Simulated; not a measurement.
**PtSe2/PtSe2 (1T bilayer): band edges against the vacuum level**

Aim: where the band edges of PtSe2/PtSe2 (1T bilayer) lie below the vacuum, level by level.

Main program and level: unnamed code; density functionals and G0W0, plane waves, PAW, Coulomb interaction cut off across the vacuum.

Most raw output is cut from this account.

### 1. The structure

The cell holds 6 atoms: 2 Pt and 4 Se. Its edges and angles: a = 3.722 Å, b = 3.722 Å, c = 39.000 Å, α = 90.0°, β = 90.0°, γ = 120.0°. It derives from Pt1Se2. Regions: layer 1 (PtSe2), 3 atoms (1 Pt and 2 Se); layer 2 (PtSe2), 3 atoms (1 Pt and 2 Se). Vacuum lies along c.

The structure was relaxed with PBE-D3(BJ). In the band run's own cell and settings the largest force is 0.11 eV/Å. The runs that relaxed it are not among those shown. Spin-orbit coupling is left out unless a step names it. The Coulomb interaction is cut off across the vacuum.

### 2. PBE, 6×6×1 mesh

The cheap functional maps the bands first; the places of the edges decide which points the dearer methods must see.

This step: DFT, PBE, plane waves, PAW; PAW set soft_1.

input.yaml

```yaml
crystal:
  lattice:
    - [3.7216582853, 0.0, 0.0]
    - [-1.8608291427, 3.2230506193, 0.0]
    - [0.0, 0.0, 39.0]
  atoms:
    - { symbol: Pt, position: [0.0, 0.0, 0.4328692957] }
    - { symbol: Se, position: [0.3333333333, 0.6666666667, 0.4662805225] }
    - { symbol: Se, position: [0.6666666667, 0.3333333333, 0.3989890657] }
    - { symbol: Pt, position: [0.3333333333, 0.6666666667, 0.5671446757] }
    - { symbol: Se, position: [0.0, 0.0, 0.6010109343] }
    - { symbol: Se, position: [0.6666666667, 0.3333333333, 0.5335265406] }
  periodic: [true, true, false]
kpoints:
  mp_grid: { grid: [6, 6, 1] }
  band_path:
    path:
      - [0, 0, 0]
      - [0.5, 0, 0]
      - [0.3333333333333, 0.3333333333333, 0]
      - [0, 0, 0]
    npoints: 10
hamiltonian:
  xc: pbe
  pseudopotentials: { kind: paw, paw: { folder: soft_1 } }
scf:
  occupations: { method: fermi_dirac, width: 0.02 }
  n_extra_bands: 6
output:
  eigenvalues: true
  forces: true
  stress: true
  write_density: true
  write_potential: true
  elf: true
  volumetric_format: npy
```

The run is started by

```sh
$ dft run input.yaml --threads 3 --pin off --max-ram 92160MiB --backend cuda --events-out ev --progress --plain --runs-dir out --devices 1 --max-vram 13GiB
```

The job ended after 12 s (1 × NVIDIA H100 80GB HBM3 (shared by 6 runs) with 3 threads of AMD EPYC 7R13 (Zen 3), shared host; peak memory 1.1 GiB; 10 s of CPU time).

Numbers from this step:

| Quantity | Value |
| --- | --- |
| filled bands | 50 |
| gap | 0.4395 eV |
| valence top at | k = (0.067, 0.067, 0.000) |
| conduction bottom at | k = (0.250, 0.000, 0.000) |
| least direct gap | 1.076 eV |
| cell height | 39.00 Å |
| thickness between outer atoms | 7.879 Å |
| ionisation potential (top face) | 4.900 eV |
| electron affinity (top face) | 4.461 eV |

The gap is indirect, with the least direct gap 0.64 eV higher.

The planar mean of the electrostatic potential energy by height above the sheet's middle:

height above the sheet's middle (Å), planar mean of the electrostatic potential energy (eV) and a bar from the least value:
```
      -10        0.0 ##############################
       -9        0.0 ##############################
       -8        0.0 ##############################
       -7        0.0 ##############################
       -6       -0.1 ##############################
       -5       -1.9 ##########################
       -4       -7.1 #################
       -3      -15.8 
       -2      -13.9 ####
       -1       -7.1 #################
        0       -1.9 ##########################
        1       -7.2 ################
        2      -13.9 ####
        3      -15.9 
        4       -7.2 ################
        5       -2.0 ##########################
        6       -0.2 ##############################
        7       -0.1 ##############################
        8        0.0 ##############################
        9        0.0 ##############################
       10        0.0 ##############################
```

### 3. HSE06, 6×6×1 mesh

HSE06 mixes in a quarter of exact exchange at short range. Exchange couples all pairs of k points, which makes a full band path dear, so levels are read on the mesh and at chosen points.

This step: DFT, HSE06, plane waves, PAW; PAW set soft_1.

input.yaml: that of step 2 with these lines changed.

```diff
@@ -17,12 +17,14 @@
     path:
-      - [0, 0, 0]
-      - [0.5, 0, 0]
-      - [0.3333333333333, 0.3333333333333, 0]
-      - [0, 0, 0]
-    npoints: 10
+      - [0.0, 0.0, 0.0]
+      - [0.5, 0.0, 0.0]
+      - [0.3333333333, 0.3333333333, 0.0]
+      - [0.0666666667, 0.0666666667, 0.0]
+      - [0.25, 0.0, 0.0]
+      - [0.2, 0.0, 0.0]
+    npoints: 1
 hamiltonian:
-  xc: pbe
+  xc: hse06
   pseudopotentials: { kind: paw, paw: { folder: soft_1 } }
 scf:
-  occupations: { method: fermi_dirac, width: 0.02 }
+  occupations: { method: fixed }
   n_extra_bands: 6
@@ -30,7 +32 @@
   eigenvalues: true
-  forces: true
-  stress: true
-  write_density: true
-  write_potential: true
-  elf: true
-  volumetric_format: npy
```

It took 52 s on 1 × NVIDIA H100 80GB HBM3 (shared by 6 runs) with 3 threads; peak memory 2 GiB.

This step gave:

| Property | Result |
| --- | --- |
| gap | 0.9097 eV |
| valence top at | k = (0.067, 0.067, 0.000) |
| conduction bottom at | k = (0.250, 0.000, 0.000) |
| least direct gap | 1.591 eV |
| cell height | 39.00 Å |
| thickness between outer atoms | 7.879 Å |
| ionisation potential (top face) | 5.280 eV |
| electron affinity (top face) | 4.370 eV |
| exact-exchange fraction | 0.25 |

The gap stands +0.47 eV against PBE.

### 4. G0W0@PBE, 360 bands, 6×6×1 mesh

G0W0 replaces the xc potential by the self-energy, built once from these orbitals. Only a window of levels is corrected, while the sums run over the empty bands that the input names. This step takes PAW set soft_1 files.

This step: G0W0 on PBE, plane waves, PAW; PAW set soft_1.

input.yaml: that of step 3 with these lines changed.

```diff
@@ -15,13 +15,4 @@
   mp_grid: { grid: [6, 6, 1] }
-  band_path:
-    path:
-      - [0.0, 0.0, 0.0]
-      - [0.5, 0.0, 0.0]
-      - [0.3333333333, 0.3333333333, 0.0]
-      - [0.0666666667, 0.0666666667, 0.0]
-      - [0.25, 0.0, 0.0]
-      - [0.2, 0.0, 0.0]
-    npoints: 1
 hamiltonian:
-  xc: hse06
+  xc: pbe
   pseudopotentials: { kind: paw, paw: { folder: soft_1 } }
@@ -29,4 +20,7 @@
   occupations: { method: fixed }
-  n_extra_bands: 6
-output:
-  eigenvalues: true
+gw:
+  n_empty_bands: 310
+  ecut_chi: 44
+  qp_bands: [v2, c2]
+  qp_kpoints: band_edges
+  screening: { model: contour_deformation }
```

Wall time 55 s (1 × NVIDIA H100 80GB HBM3 (shared by 6 runs) with 3 threads); peak memory 1.7 GiB.

This step gave:

```yaml
bands_summed: 360
plane_waves_in_the_screening_matrix: 283
g0w0_gap_on_the_mesh: 1.356 eV
k_of_the_valence_top: 0, 0.1667, 0
k_of_the_conduction_bottom: 0.3333, 0.3333, 0
starting_gap_on_the_mesh: 0.8585 eV
least_direct_g0w0_gap_on_the_computed_points: 1.566 eV
```

The gap on the mesh goes from 0.86 eV to 1.36 eV, a correction of +0.50 eV. Between the two edge states, bare exchange in place of the xc potential would open the gap by 4.48 eV, and correlation takes back 3.98 eV. The start differs from the 0.44 eV found before because this mesh misses an edge.

### 5. G0W0@PBE, 810 bands, 6×6×1 mesh

Another rung: the empty bands reach about as high as the screening cutoff, so the two stay in balance.

input.yaml: that of step 4 with these lines changed.

```diff
@@ -20,5 +20,6 @@
   occupations: { method: fixed }
+  convergence: { dr2_threshold: 1.0e-10 }
 gw:
-  n_empty_bands: 310
-  ecut_chi: 44
+  n_empty_bands: 760
+  ecut_chi: 80.0
   qp_bands: [v2, c2]
```

Elapsed: 65 s, on 1 × NVIDIA H100 80GB HBM3 (shared by 6 runs) with 3 threads; peak memory 2.8 GiB.

Numbers from this step:

- bands summed: 810
- plane waves in the screening matrix: 771
- G0W0 gap on the mesh: 1.418 eV
- k of the valence top: 0, 0.1667, 0
- k of the conduction bottom: 0.3333, 0.3333, 0
- starting gap on the mesh: 0.8585 eV
- least direct G0W0 gap on the computed points: 1.618 eV

Against the run with 6×6×1 mesh, 310 empty bands, screening to 44 eV, PAW set soft_1 files, the gap moves by +0.06 eV.

### 6. Edges on one scale

Energies in eV below the vacuum level of the top face. Times are wall times on 1 × NVIDIA H100 80GB HBM3 (shared by 6 runs) with 3 threads of AMD EPYC 7R13 (Zen 3), shared host, good to a factor of about two.

```csv
level,mesh,ionisation potential,electron affinity,difference,time
PBE,6×6×1,4.90,4.46,0.44,12 s
HSE06,6×6×1,5.28,4.37,0.91,52 s
"G0W0@PBE, 360 bands",6×6×1,4.98,3.63,1.36,55 s
"G0W0@PBE, 810 bands",6×6×1,5.29,3.87,1.42,65 s
```

### 7. Outcome

```json
{"PBE": "IP 4.90 eV, EA 4.46 eV", "HSE06": "IP 5.28 eV, EA 4.37 eV", "G0W0@PBE, 810 bands (short of the band limit)": "IP 5.29 eV, EA 3.87 eV", "estimated G0W0 limit": "IP 5.54 eV, EA 4.07 eV", "known limits": "not at the basis limit; coarse mesh for a sheet; no spin polarisation; d states lean on the start; no spin-orbit coupling"}
```

From 360 to 810 bands the ionisation potential grows by +0.31 eV while the gap changes by +0.06 eV. A line in one over the bands estimates limits of 5.54 eV and 4.07 eV. The sheet has a dipole: the vacuum levels of its two faces differ (by 0.10 eV in one of the runs), so the bottom face's values shift. The 6×6×1 mesh misses a band edge: over a band path and the mesh of a run apart the PBE gap is 0.44 eV, so the G0W0 gap over the zone may lie about 0.42 eV below its value on the mesh. Absolute G0W0 levels, the valence edge above all, usually converge more slowly with bands than the gap, and all values hold for this one mesh. The mesh in the plane is coarse for a sheet; gap and any exciton binding can still move on denser ones. The runs have no spin polarisation. For a closed low-spin shell that is the natural state; where a d or f shell is open it is a constraint, and the gap is then not the crystal's own. With d states at the gap, one-shot GW leans hard on its start. The many-body steps are scalar-relativistic: spin-orbit coupling is not in them.

[Paths, hosts, dates, memory and timing lines, banners, echoed tables and standing remarks are left out of the program output.]

[Logs are printed without paths, hosts, clocks, repeated set-up lines and the standing remarks that a program may print on its own settings, such as how far it seeks lower states.]

[Runs of the session that timed out or met a known fault of the program may be left out.]

[Cells called generated may have been cut or substituted from an entry of the Crystallography Open Database or the Materials Project.]

[Hosts, paths, dates, database ids (printed as entryN), source tags and the programs' standing remarks are cut or masked in the printed files.]
